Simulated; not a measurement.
# Site preference of a vacancy of Ga in generalised stacking fault on (111) (glide set) of a GaP-AlP solid solution (72 atoms): runs compared

At which site of generalised stacking fault on (111) (glide set) of a GaP-AlP solid solution (72 atoms) does a vacancy of Ga cost least, and what about the site decides it?

Computed with an electronic-structure code: Kohn-Sham DFT, revPBE, PAW (set soft_1), plane waves.

## Step 1: The cell as built

The cell holds 72 atoms: 18 Al, 36 P and 18 Ga. Its edges and angles: a = 6.683 Å, b = 11.576 Å, c = 19.176 Å, α = 90.0°, β = 85.0°, γ = 90.0°. It derives from GaP and AlP. Zinc-blende GaP lattice (a = 5.4569 Å, the value set for the mixture), cell with z along [111], 1 x 3 x 2 periods; the third cell vector is tilted by 0.250 of 1/2[11-2] and lengthened by 0.2 Å, so the cell holds one fault (glide set); displaced by a Gaussian of 0.01 Å; 18 of 36 Ga sites given to Al at random (lattice constant by Vegard's rule between GaP and AlP).

## Step 2: The reference run

The reference is a single point at the end of the relaxation.

Every defect cell starts from the geometry of this run and is relaxed in the fixed cell.

Its input, with most atom lines left out:

```yaml
crystal:
  lattice:
    - [6.68331, 0.0, 0.0]
    - [0.0, 11.57583, 0.0]
    - [1.67083, 0.0, 19.10326]
  atoms:
    - { symbol: Al, position: [0.53859, 0.16683, 0.01577] }
    - { symbol: P, position: [0.49028, 0.16674, 0.14031] }
    - { symbol: Ga, position: [0.81169, 0.16669, 0.18301] }
    - { symbol: P, position: [0.76908, 0.16676, 0.30738] }
    - { symbol: Ga, position: [0.03914, 0.0, 0.0163] }
    - { symbol: P, position: [0.99149, 0.99999, 0.14103] }
    - { symbol: Al, position: [0.31312, 0.00038, 0.18257] }
    [... atom lines 8 to 72 left out ...]
kpoints:
  mp_grid: { grid: [2, 1, 1] }
hamiltonian:
  xc: revpbe
  pseudopotentials: { kind: paw, paw: { folder: soft_1 } }
scf:
  occupations: { method: gaussian, width: 0.05 }
output:
  forces: true
  stress: true
  populations: true
  dos:
    method: { smearing: { sigma: 0.1 } }
    de: 0.1
    projected: { site_lists: { Al: [Al], Ga: [Ga], P: [P] } }
  eigenvalues: true
  write_density: true
  write_potential: true
  volumetric_format: npy
```

- free energy per atom: -1461.1479 eV/atom
- r.m.s. force component: 0.00407 eV/Å
- pressure: 2.949 GPa

Filled and empty levels are parted by 1.75 eV on the run's k-points; the mesh holds the band edges only if they fold onto it, so the gap at this level can be narrower or closed, while semilocal functionals tend to narrow gaps against experiment.

## Step 3: The runs

Each row is one run, on 4 threads of Intel Xeon Platinum 8488C (Sapphire Rapids), shared host. The free energy is the program's total, comparable only between runs with the same functional, potentials and atoms.

```tsv
run	atoms	outcome	ionic steps, all passes	free energy (eV)	time	host memory (GiB)
Single point at the start	72	converged	-	-105198.366	13 s	4.3
Relaxation	72	converged	4	-105202.646	35 s	4.4
Single point at the relaxed geometry	72	converged	-	-105202.646	20 s	4.3
Vacancy of Ga, site Ga3	71	converged	4	-101411.669	52 s	4.3
Vacancy of Ga, site Ga53	71	converged	4	-101411.702	59 s	4.3
Vacancy of Ga, site Ga43	71	converged	3	-101411.587	43 s	4.3
Vacancy of Ga, site Ga9	71	converged	3	-101411.591	43 s	4.3
```

The surroundings of site Ga53, the cheapest one, after relaxation: 10 atoms, nearest first, with positions taken from that point. Atoms keep their numbers of the cell before the removal, where the removed atom was number 53.

```tsv
atom	x	y	z	distance (Å)	bonds
P52	-2.01	0.01	-0.72	2.13	3
P54	-0.12	0.00	2.20	2.20	3
P48	1.08	1.79	-0.78	2.24	3
P26	1.11	-1.81	-0.79	2.26	3
Al51	-2.10	0.00	-3.09	3.74	4
Al1	0.98	-1.85	3.14	3.77	4
Al11	0.98	1.85	3.14	3.77	4
Ga31	0.00	-3.78	0.01	3.78	4
Ga67	-0.01	3.78	0.02	3.78	4
Al55	-3.32	-1.84	0.00	3.79	4
```

The column of bonds counts only the pairs P-Al within 2.77 Å, P-Ga within 2.77 Å; other neighbours, such as metal atoms beside each other in a compound, aren't counted, and periodic images can show an atom twice.

## Step 4: The sites compared

All these cells hold the same atoms, so their energies can be compared with no chemical potential.

```tsv
site	neighbours	mean distance (Å)	atoms within 6 Å	energy over the best site (eV)	before relaxation (eV)	gain on relaxing (eV)
Ga53	P4	2.38	43	0.00	0.00	0.22
Ga3	P4	2.37	45	0.03	0.05	0.25
Ga9	P4	2.37	42	0.11	0.12	0.24
Ga43	P4	2.38	42	0.11	0.12	0.22
```

Neighbours are those of the relaxed host within 2.77 Å (P-Ga); other pairs aren't counted.

## Step 5: Findings

The cheapest site is Ga53 (4 neighbours, P4); the dearest, Ga43 (4 neighbours, P4), costs 0.11 eV more. Over 4 sites the energy shows no clear trend with the mean distance to neighbours. Sites with the same first shell differ by up to 0.11 eV, from their geometry, farther neighbours or both. Relaxation gains 0.22 to 0.25 eV and leaves the best site the same.

**Limits.** Defects are neutral and interact with their images. Only 4 of the 18 Ga sites were tried; unless symmetry makes the others alike to these, a cheaper one may exist. The change leaves an odd electron count, and these runs have no spin polarisation. Atoms were free to move along the slip, so the relaxation can undo part or all of it. The host structure and its lattice constant were typed by rule, without a check against the phase diagram. The pressure of 2.9 GPa says that the cell would expand at this level of theory.

The DFT runs together took 4.4 min of wall time.

[Logs are printed without paths, hosts, clocks, repeated set-up lines and the standing remarks that a program may print on its own settings, such as how far it seeks lower states.]

[Hosts, paths, dates, database ids (printed as entryN), source tags and the programs' standing remarks are cut or masked in the printed files.]
